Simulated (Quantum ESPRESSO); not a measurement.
# Band extrema and thermoelectric coefficients of Rb3TeBr (invented, antiperovskite type), part 4 of 5

How do electrons and holes move in Rb3TeBr (invented, antiperovskite type)? Find the band edges, their curvature and the transport coefficients against doping.

Quantum ESPRESSO 7.5; DFT PBE, scalar-relativistic, plane waves, GBRV ultrasoft pseudopotentials.

So far, gap on the ground-state mesh (eV): step 2 (a first look on a coarse mesh) 1.56; step 3 (relaxing cell and atoms, occupations fixed, SCF threshold …) 1.57. The relaxed cell has a = 6.912 Å (conventional setting).

### Step 5. Bands over the whole zone

Transport needs the bands over the whole zone. They are solved at fixed density on 8×8×8 points, with empty bands.

Contents of nscf.in:

```
 &control
  verbosity = 'high'
    calculation='nscf',
    prefix='x',
    outdir='./tmp',
    pseudo_dir='./pseudo',
 /
 &system
  nbnd = 31
    ibrav=0,
    nat=5,
    ntyp=3,
    ecutwfc=40.0,
    ecutrho=240.0,
    occupations='fixed',
 /
 &electrons
  diago_full_acc = .true.
  diago_thr_init = 1.0d-9
    conv_thr=1.0d-12,
    mixing_beta=0.7,
    electron_maxstep=100,
 /
ATOMIC_SPECIES
 Br     79.9040  Br.upf
 Te    127.6000  Te.upf
 Rb     85.4678  Rb.upf
CELL_PARAMETERS angstrom
     6.912070083    0.000000000    0.000000000
     0.000000000    6.912070083    0.000000000
     0.000000000    0.000000000    6.912070083
ATOMIC_POSITIONS crystal
 Br     0.000000000   0.000000000   0.000000000
 Te     0.500000000   0.500000000   0.500000000
 Rb     0.500000000   0.500000000   0.000000000
 Rb     0.500000000   0.000000000   0.500000000
 Rb     0.000000000   0.500000000   0.500000000
K_POINTS automatic
 8 8 8 0 0 0
```

Command:

```sh
> OMP_NUM_THREADS=1 mpirun -n 4 pw.x -nk 4 -in nscf.in > nscf.out
```

Log:

```text
[banner, memory and clock lines left out]
Program PWSCF v.7.5

     Atomic positions and unit cell read from directory:
     ./tmp/x.save/

     Message from routine setup:
     using ibrav=0 with symmetry is DISCOURAGED, use correct ibrav instead

     G-vector sticks info

     bravais-lattice index     =            0
     lattice parameter (alat)  =      13.0619  a.u.
     unit-cell volume          =    2228.5429 (a.u.)^3
     number of atoms/cell      =            5
     number of atomic types    =            3
     number of electrons       =        40.00
     number of Kohn-Sham states=           31
     kinetic-energy cutoff     =      40.0000  Ry
     charge density cutoff     =     240.0000  Ry
     Exchange-correlation= SLA  PW   PBE  PBE
                           (   1   4   3   4   0   0   0)

     celldm(1)=  13.061919  celldm(2)=   0.000000  celldm(3)=   0.000000
     celldm(4)=   0.000000  celldm(5)=   0.000000  celldm(6)=   0.000000

     crystal axes: (cart. coord. in units of alat)
               a(1) = (   1.000000   0.000000   0.000000 )
               a(2) = (   0.000000   1.000000   0.000000 )
               a(3) = (   0.000000   0.000000   1.000000 )

     reciprocal axes: (cart. coord. in units 2 pi/alat)
               b(1) = (  1.000000  0.000000  0.000000 )
               b(2) = (  0.000000  1.000000  0.000000 )
               b(3) = (  0.000000  0.000000  1.000000 )

     PseudoPot. # 1 for Br read from file:
     ./pseudo/Br.upf
     Pseudo is Ultrasoft + core correction, Zval =  7.0
     Using radial grid of  879 points,  6 beta functions with:
                l(1) =   0
                l(2) =   0
                l(3) =   1
                l(4) =   1
                l(5) =   2
                l(6) =   2
     Q(r) pseudized with  8 coefficients,  rinner =    1.100   1.100   1.100
                                                       1.100   1.100

     PseudoPot. # 2 for Te read from file:
     ./pseudo/Te.upf
     Pseudo is Ultrasoft + core correction, Zval =  6.0
     Using radial grid of  891 points,  5 beta functions with:
                l(1) =   0
                l(2) =   0
                l(3) =   1
                l(4) =   1
                l(5) =   2
     Q(r) pseudized with  6 coefficients,  rinner =    1.800   1.800   1.800
                                                       1.800   1.800

     PseudoPot. # 3 for Rb read from file:
     ./pseudo/Rb.upf
     Pseudo is Ultrasoft + core correction, Zval =  9.0
     Using radial grid of  881 points,  6 beta functions with:
                l(1) =   0
                l(2) =   0
                l(3) =   1
                l(4) =   1
                l(5) =   2
                l(6) =   2
     Q(r) pseudized with  8 coefficients,  rinner =    1.900   1.900   1.900
                                                       1.900   1.900

     atomic species   valence    mass     pseudopotential
     Br                7.00    79.90400     Br( 1.00)
     Te                6.00   127.60000     Te( 1.00)
     Rb                9.00    85.46780     Rb( 1.00)

     48 Sym. Ops., with inversion, found

   Cartesian axes

     site n.     atom                  positions (alat units)
         1        Br     tau(   1) = (   0.0000000   0.0000000   0.0000000  )
         2        Te     tau(   2) = (   0.5000000   0.5000000   0.5000000  )
         3        Rb     tau(   3) = (   0.5000000   0.5000000   0.0000000  )
         4        Rb     tau(   4) = (   0.5000000   0.0000000   0.5000000  )
         5        Rb     tau(   5) = (   0.0000000   0.5000000   0.5000000  )

   Crystallographic axes

     site n.     atom                  positions (cryst. coord.)
         1        Br     tau(   1) = (  0.0000000  0.0000000  0.0000000  )
         2        Te     tau(   2) = (  0.5000000  0.5000000  0.5000000  )
         3        Rb     tau(   3) = (  0.5000000  0.5000000  0.0000000  )
         4        Rb     tau(   4) = (  0.5000000  0.0000000  0.5000000  )
         5        Rb     tau(   5) = (  0.0000000  0.5000000  0.5000000  )

     number of k points=    35
                       cart. coord. in units 2pi/alat
        k(    1) = (   0.0000000   0.0000000   0.0000000), wk =   0.0039062
        k(    2) = (   0.0000000   0.0000000   0.1250000), wk =   0.0234375
        k(    3) = (   0.0000000   0.0000000   0.2500000), wk =   0.0234375
        k(    4) = (   0.0000000   0.0000000   0.3750000), wk =   0.0234375
        k(    5) = (   0.0000000   0.0000000  -0.5000000), wk =   0.0117188
        k(    6) = (   0.0000000   0.1250000   0.1250000), wk =   0.0468750
        [...]

                       cryst. coord.
        k(    1) = (   0.0000000   0.0000000   0.0000000), wk =   0.0039062
        k(    2) = (   0.0000000   0.0000000   0.1250000), wk =   0.0234375
        k(    3) = (   0.0000000   0.0000000   0.2500000), wk =   0.0234375
        k(    4) = (   0.0000000   0.0000000   0.3750000), wk =   0.0234375
        k(    5) = (   0.0000000   0.0000000  -0.5000000), wk =   0.0117188
        k(    6) = (   0.0000000   0.1250000   0.1250000), wk =   0.0468750
        [...]

     Dense  grid:   140089 G-vectors     FFT dimensions: (  72,  72,  72)

     Smooth grid:    76237 G-vectors     FFT dimensions: (  54,  54,  54)

     Dynamical RAM for                 wfc:       4.50 MB

     Dynamical RAM for     wfc (w. buffer):       4.50 MB

     Dynamical RAM for           str. fact:       6.41 MB

     Dynamical RAM for           local pot:       0.00 MB

     Dynamical RAM for          nlocal pot:      12.35 MB

     Dynamical RAM for                qrad:       3.73 MB

     Dynamical RAM for          rho,v,vnew:      14.96 MB

     Dynamical RAM for           G-vectors:       8.60 MB

     Dynamical RAM for          h,s,v(r/c):       0.18 MB

     Dynamical RAM for          <psi|beta>:       0.04 MB

     Dynamical RAM for                 psi:       9.01 MB

     Dynamical RAM for                hpsi:       9.01 MB

     Dynamical RAM for                spsi:       9.01 MB

     Dynamical RAM for      wfcinit/wfcrot:       9.03 MB

     Dynamical RAM for           addusdens:     102.60 MB

     The potential is recalculated from file :
     ./tmp/x.save/charge-density

     negative rho (up, down):  2.211E-01 0.000E+00
     Starting wfcs are   38 randomized atomic wfcs

     Band Structure Calculation
     Davidson diagonalization with overlap

     Computing kpt #:     1  of     9 on this pool
     c_bands:  1 eigenvalues not converged

     Computing kpt #:     2  of     9 on this pool

     Computing kpt #:     3  of     9 on this pool

     Computing kpt #:     4  of     9 on this pool

     Computing kpt #:     5  of     9 on this pool

     Computing kpt #:     6  of     9 on this pool

     Computing kpt #:     7  of     9 on this pool

     Computing kpt #:     8  of     9 on this pool

     Computing kpt #:     9  of     9 on this pool

     ethr =  1.00E-09,  avg # of iterations = 53.9

     End of band structure calculation

          k = 0.0000 0.0000 0.0000 (  9459 PWs)   bands (ev):

   -26.1061 -26.0992 -26.0992 -12.0932 -10.2813 -10.2813 -10.2813 -10.2505
   -10.2505 -10.2505 -10.1115 -10.1115 -10.1115  -7.9018  -0.3458  -0.3458
    -0.3458   0.8517   0.8517   0.8517   2.4253   4.3291   4.3291   4.8307
     4.8307   4.8307   6.8288   6.8288   6.8288   7.0999   7.0999

          k = 0.0000 0.0000 0.1250 (  9539 PWs)   bands (ev):

   -26.1059 -26.0995 -26.0992 -12.0933 -10.2802 -10.2797 -10.2797 -10.2511
   -10.2511 -10.2507 -10.1253 -10.1125 -10.1125  -7.8736  -0.3592  -0.3457
    -0.3457   0.7234   0.8410   0.8410   2.5386   4.3601   4.3965   4.8560
     4.8784   4.8784   6.4619   6.8006   6.8006   6.9950   7.0237

          k = 0.0000 0.0000 0.2500 (  9506 PWs)   bands (ev):

   -26.1052 -26.1001 -26.0992 -12.0933 -10.2766 -10.2754 -10.2754 -10.2527
   -10.2527 -10.2510 -10.1585 -10.1151 -10.1151  -7.8060  -0.3902  -0.3454
    -0.3454   0.4531   0.8157   0.8157   2.8230   4.3380   4.5942   4.9235
     4.9984   4.9984   6.0877   6.6413   6.7367   6.7367   6.7540

          k = 0.0000 0.0000 0.3750 (  9518 PWs)   bands (ev):

   -26.1043 -26.1009 -26.0992 -12.0934 -10.2703 -10.2699 -10.2699 -10.2555
   -10.2555 -10.2514 -10.1931 -10.1178 -10.1178  -7.7387  -0.4192  -0.3451
    -0.3451   0.2177   0.7910   0.7910   3.2102   4.0827   4.8998   5.0031
     5.1271   5.1271   6.0048   6.0825   6.5291   6.6723   6.6723

     [... levels at further points cut ...]
          k =-0.5000-0.5000-0.5000 (  9568 PWs)   bands (ev):

   -26.1015 -26.1015 -26.1015 -12.0924 -10.4490 -10.2940 -10.2940 -10.2940
   -10.2226 -10.2226 -10.2226 -10.0635 -10.0635  -7.3781  -0.3811  -0.3811
    -0.3811   0.0495   0.0495   0.0495   4.7507   4.9432   4.9432   4.9432
     5.0758   5.0758   5.0758   6.4956   6.4956   6.4956   6.7148

     highest occupied, lowest unoccupied level (ev):     0.8517    2.4253

     XML data file, pseudopotentials, collected wavefunctions
```

Elapsed: 33 s, on 4 MPI ranks of Intel Xeon Platinum 8488C (Sapphire Rapids), shared host; peak memory 0.19 GiB; 2.2 min of CPU time.

Numbers from this step:

| Property | Result |
| --- | --- |
| gap on the band mesh | 1.574 eV |

### Step 6. Bands along a path

The levels are followed along a path through the zone.

A path through the symmetry points, for the eye.

bands.in, as its differences from nscf.in of step 5:

```diff
@@ -2,3 +2,3 @@
   verbosity = 'high'
-    calculation='nscf',
+    calculation='bands',
     prefix='x',
@@ -37,3 +37,12 @@
  Rb     0.000000000   0.500000000   0.500000000
-K_POINTS automatic
- 8 8 8 0 0 0
+K_POINTS crystal
+ 50
+   0.000000000  0.000000000  0.000000000 1
+   0.000000000  0.062500000  0.000000000 1
+   0.000000000  0.125000000  0.000000000 1
+   0.000000000  0.187500000  0.000000000 1
+   0.000000000  0.250000000  0.000000000 1
+   0.000000000  0.312500000  0.000000000 1
+   0.000000000  0.375000000  0.000000000 1
+   0.000000000  0.437500000  0.000000000 1
+      [... 42 more points cut here ...]
```

Command:

```sh
> OMP_NUM_THREADS=1 mpirun -n 4 pw.x -nk 4 -in bands.in > bands.out
```

Log:

```text
[banner, memory and clock lines left out]
Program PWSCF v.7.5

     Atomic positions and unit cell read from directory:
     ./tmp/x.save/

     Message from routine setup:
     using ibrav=0 with symmetry is DISCOURAGED, use correct ibrav instead

     G-vector sticks info

     bravais-lattice index     =            0
     lattice parameter (alat)  =      13.0619  a.u.
     unit-cell volume          =    2228.5429 (a.u.)^3
     number of atoms/cell      =            5
     number of atomic types    =            3
     number of electrons       =        40.00
     number of Kohn-Sham states=           31
     kinetic-energy cutoff     =      40.0000  Ry
     charge density cutoff     =     240.0000  Ry
     Exchange-correlation= SLA  PW   PBE  PBE
                           (   1   4   3   4   0   0   0)

     celldm(1)=  13.061919  celldm(2)=   0.000000  celldm(3)=   0.000000
     celldm(4)=   0.000000  celldm(5)=   0.000000  celldm(6)=   0.000000

     crystal axes: (cart. coord. in units of alat)
               a(1) = (   1.000000   0.000000   0.000000 )
               a(2) = (   0.000000   1.000000   0.000000 )
               a(3) = (   0.000000   0.000000   1.000000 )

     reciprocal axes: (cart. coord. in units 2 pi/alat)
               b(1) = (  1.000000  0.000000  0.000000 )
               b(2) = (  0.000000  1.000000  0.000000 )
               b(3) = (  0.000000  0.000000  1.000000 )

     PseudoPot. # 1 for Br read from file:
     ./pseudo/Br.upf
     Pseudo is Ultrasoft + core correction, Zval =  7.0
     Using radial grid of  879 points,  6 beta functions with:
                l(1) =   0
                l(2) =   0
                l(3) =   1
                l(4) =   1
                l(5) =   2
                l(6) =   2
     Q(r) pseudized with  8 coefficients,  rinner =    1.100   1.100   1.100
                                                       1.100   1.100

     PseudoPot. # 2 for Te read from file:
     ./pseudo/Te.upf
     Pseudo is Ultrasoft + core correction, Zval =  6.0
     Using radial grid of  891 points,  5 beta functions with:
                l(1) =   0
                l(2) =   0
                l(3) =   1
                l(4) =   1
                l(5) =   2
     Q(r) pseudized with  6 coefficients,  rinner =    1.800   1.800   1.800
                                                       1.800   1.800

     PseudoPot. # 3 for Rb read from file:
     ./pseudo/Rb.upf
     Pseudo is Ultrasoft + core correction, Zval =  9.0
     Using radial grid of  881 points,  6 beta functions with:
                l(1) =   0
                l(2) =   0
                l(3) =   1
                l(4) =   1
                l(5) =   2
                l(6) =   2
     Q(r) pseudized with  8 coefficients,  rinner =    1.900   1.900   1.900
                                                       1.900   1.900

     atomic species   valence    mass     pseudopotential
     Br                7.00    79.90400     Br( 1.00)
     Te                6.00   127.60000     Te( 1.00)
     Rb                9.00    85.46780     Rb( 1.00)

     48 Sym. Ops., with inversion, found

   Cartesian axes

     site n.     atom                  positions (alat units)
         1        Br     tau(   1) = (   0.0000000   0.0000000   0.0000000  )
         2        Te     tau(   2) = (   0.5000000   0.5000000   0.5000000  )
         3        Rb     tau(   3) = (   0.5000000   0.5000000   0.0000000  )
         4        Rb     tau(   4) = (   0.5000000   0.0000000   0.5000000  )
         5        Rb     tau(   5) = (   0.0000000   0.5000000   0.5000000  )

   Crystallographic axes

     site n.     atom                  positions (cryst. coord.)
         1        Br     tau(   1) = (  0.0000000  0.0000000  0.0000000  )
         2        Te     tau(   2) = (  0.5000000  0.5000000  0.5000000  )
         3        Rb     tau(   3) = (  0.5000000  0.5000000  0.0000000  )
         4        Rb     tau(   4) = (  0.5000000  0.0000000  0.5000000  )
         5        Rb     tau(   5) = (  0.0000000  0.5000000  0.5000000  )

     number of k points=    50
                       cart. coord. in units 2pi/alat
        k(    1) = (   0.0000000   0.0000000   0.0000000), wk =   0.0400000
        k(    2) = (   0.0000000   0.0625000   0.0000000), wk =   0.0400000
        k(    3) = (   0.0000000   0.1250000   0.0000000), wk =   0.0400000
        k(    4) = (   0.0000000   0.1875000   0.0000000), wk =   0.0400000
        k(    5) = (   0.0000000   0.2500000   0.0000000), wk =   0.0400000
        k(    6) = (   0.0000000   0.3125000   0.0000000), wk =   0.0400000
        [...]

                       cryst. coord.
        k(    1) = (   0.0000000   0.0000000   0.0000000), wk =   0.0400000
        k(    2) = (   0.0000000   0.0625000   0.0000000), wk =   0.0400000
        k(    3) = (   0.0000000   0.1250000   0.0000000), wk =   0.0400000
        k(    4) = (   0.0000000   0.1875000   0.0000000), wk =   0.0400000
        k(    5) = (   0.0000000   0.2500000   0.0000000), wk =   0.0400000
        k(    6) = (   0.0000000   0.3125000   0.0000000), wk =   0.0400000
        [...]

     Dense  grid:   140089 G-vectors     FFT dimensions: (  72,  72,  72)

     Smooth grid:    76237 G-vectors     FFT dimensions: (  54,  54,  54)

     Dynamical RAM for                 wfc:       4.50 MB

     Dynamical RAM for     wfc (w. buffer):       4.50 MB

     Dynamical RAM for           str. fact:       6.41 MB

     Dynamical RAM for           local pot:       0.00 MB

     Dynamical RAM for          nlocal pot:      12.35 MB

     Dynamical RAM for                qrad:       3.73 MB

     Dynamical RAM for          rho,v,vnew:      14.96 MB

     Dynamical RAM for           G-vectors:       8.60 MB

     Dynamical RAM for          h,s,v(r/c):       0.18 MB

     Dynamical RAM for          <psi|beta>:       0.04 MB

     Dynamical RAM for                 psi:       9.01 MB

     Dynamical RAM for                hpsi:       9.01 MB

     Dynamical RAM for                spsi:       9.01 MB

     Dynamical RAM for      wfcinit/wfcrot:       9.03 MB

     Dynamical RAM for           addusdens:     102.60 MB

     The potential is recalculated from file :
     ./tmp/x.save/charge-density

     negative rho (up, down):  2.211E-01 0.000E+00
     Starting wfcs are   38 randomized atomic wfcs

     Band Structure Calculation
     Davidson diagonalization with overlap

     Computing kpt #:     1  of    13 on this pool
     c_bands:  1 eigenvalues not converged

     Computing kpt #:     2  of    13 on this pool

     Computing kpt #:     3  of    13 on this pool

     Computing kpt #:     4  of    13 on this pool

     Computing kpt #:     5  of    13 on this pool

     Computing kpt #:     6  of    13 on this pool

     Computing kpt #:     7  of    13 on this pool

     Computing kpt #:     8  of    13 on this pool

     Computing kpt #:     9  of    13 on this pool

     Computing kpt #:    10  of    13 on this pool

     Computing kpt #:    11  of    13 on this pool

     Computing kpt #:    12  of    13 on this pool

     Computing kpt #:    13  of    13 on this pool

     ethr =  1.00E-09,  avg # of iterations = 54.5

     End of band structure calculation

          k = 0.0000 0.0000 0.0000 (  9459 PWs)   bands (ev):

   -26.1061 -26.0992 -26.0992 -12.0932 -10.2813 -10.2813 -10.2813 -10.2505
   -10.2505 -10.2505 -10.1115 -10.1115 -10.1115  -7.9018  -0.3458  -0.3458
    -0.3458   0.8517   0.8517   0.8517   2.4253   4.3291   4.3291   4.8307
     4.8307   4.8307   6.8288   6.8288   6.8288   7.0999   7.0999

          k = 0.0000 0.0625 0.0000 (  9559 PWs)   bands (ev):

   -26.1060 -26.0993 -26.0992 -12.0933 -10.2811 -10.2809 -10.2809 -10.2506
   -10.2506 -10.2506 -10.1151 -10.1117 -10.1117  -7.8945  -0.3494  -0.3458
    -0.3458   0.8171   0.8489   0.8489   2.4550   4.3389   4.3460   4.8372
     4.8430   4.8430   6.6953   6.8213   6.8213   7.0751   7.0844

          k = 0.0000 0.1250 0.0000 (  9539 PWs)   bands (ev):

   -26.1059 -26.0995 -26.0992 -12.0933 -10.2802 -10.2797 -10.2797 -10.2511
   -10.2511 -10.2507 -10.1253 -10.1125 -10.1125  -7.8736  -0.3592  -0.3457
    -0.3457   0.7234   0.8410   0.8410   2.5386   4.3601   4.3965   4.8560
     4.8784   4.8784   6.4619   6.8006   6.8006   6.9950   7.0237

          k = 0.0000 0.1875 0.0000 (  9498 PWs)   bands (ev):

   -26.1056 -26.0997 -26.0992 -12.0933 -10.2788 -10.2778 -10.2778 -10.2517
   -10.2517 -10.2508 -10.1405 -10.1137 -10.1137  -7.8425  -0.3736  -0.3456
    -0.3456   0.5938   0.8293   0.8293   2.6646   4.3699   4.4798   4.8858
     4.9325   4.9325   6.2442   6.7709   6.7709   6.8792   6.8813

     [... levels at further points cut ...]
          k = 0.5000 0.5000 0.0000 (  9540 PWs)   bands (ev):

   -26.1015 -26.1015 -26.1015 -12.0932 -10.3358 -10.2930 -10.2591 -10.2591
   -10.2574 -10.2574 -10.2226 -10.1282 -10.0636  -7.5381  -0.4493  -0.4493
    -0.3473   0.1595   0.1595   0.7277   4.1704   4.3410   4.6786   4.6786
     5.2126   5.2126   6.1375   6.1375   6.1951   6.5393   6.9373

     XML data file, pseudopotentials, collected wavefunctions
```

Run time: 47 s. Hardware: 4 MPI ranks; peak memory 0.19 GiB; 3.1 min of CPU time.

Electronic bands along the path, in eV, zero at the Fermi or highest occupied level of the dense run; v1 is the highest filled band, c1 the lowest empty one:

```
    point     v4     v3     v2     v1    c1    c2    c3    c4
        Γ  -1.20   0.00   0.00   0.00  1.57  3.48  3.48  3.98
  halfway  -1.20  -0.40  -0.04  -0.04  1.97  3.49  3.74  4.07
        X  -1.20  -0.72  -0.07  -0.07  2.77  2.84  4.19  4.29
  halfway  -1.20  -0.70  -0.41  -0.10  3.02  3.04  4.08  4.28
        M  -1.20  -0.69  -0.69  -0.12  3.32  3.49  3.83  3.83
  halfway  -1.20  -0.42  -0.38  -0.07  2.30  3.71  3.72  4.16
        Γ  -1.20   0.00   0.00   0.00  1.57  3.48  3.48  3.98
  halfway  -1.23  -0.43  -0.42  -0.42  2.59  3.90  3.90  4.06
        R  -1.23  -0.80  -0.80  -0.80  3.90  4.09  4.09  4.09
  halfway  -1.22  -0.72  -0.47  -0.44  3.20  3.33  4.17  4.24
        X  -1.20  -0.72  -0.07  -0.07  2.77  2.84  4.19  4.29
jump to R  -1.23  -0.80  -0.80  -0.80  3.90  4.09  4.09  4.09
  halfway  -1.22  -0.74  -0.74  -0.49  3.52  3.84  3.92  3.92
        M  -1.20  -0.69  -0.69  -0.12  3.32  3.49  3.83  3.83
```

On this path the gap is direct, 1.57 eV, with the valence top at Γ and the conduction bottom at Γ.

(Part 4 of 5 ends here.)

[Launcher and loader lines and one remark on files are left out of these logs.]

[Logs are printed without paths, hosts, clocks, repeated set-up lines and the standing remarks that a program may print on its own settings, such as how far it seeks lower states.]

[Hosts, paths, dates, database ids (printed as entryN), source tags and the programs' standing remarks are cut or masked in the printed files.]
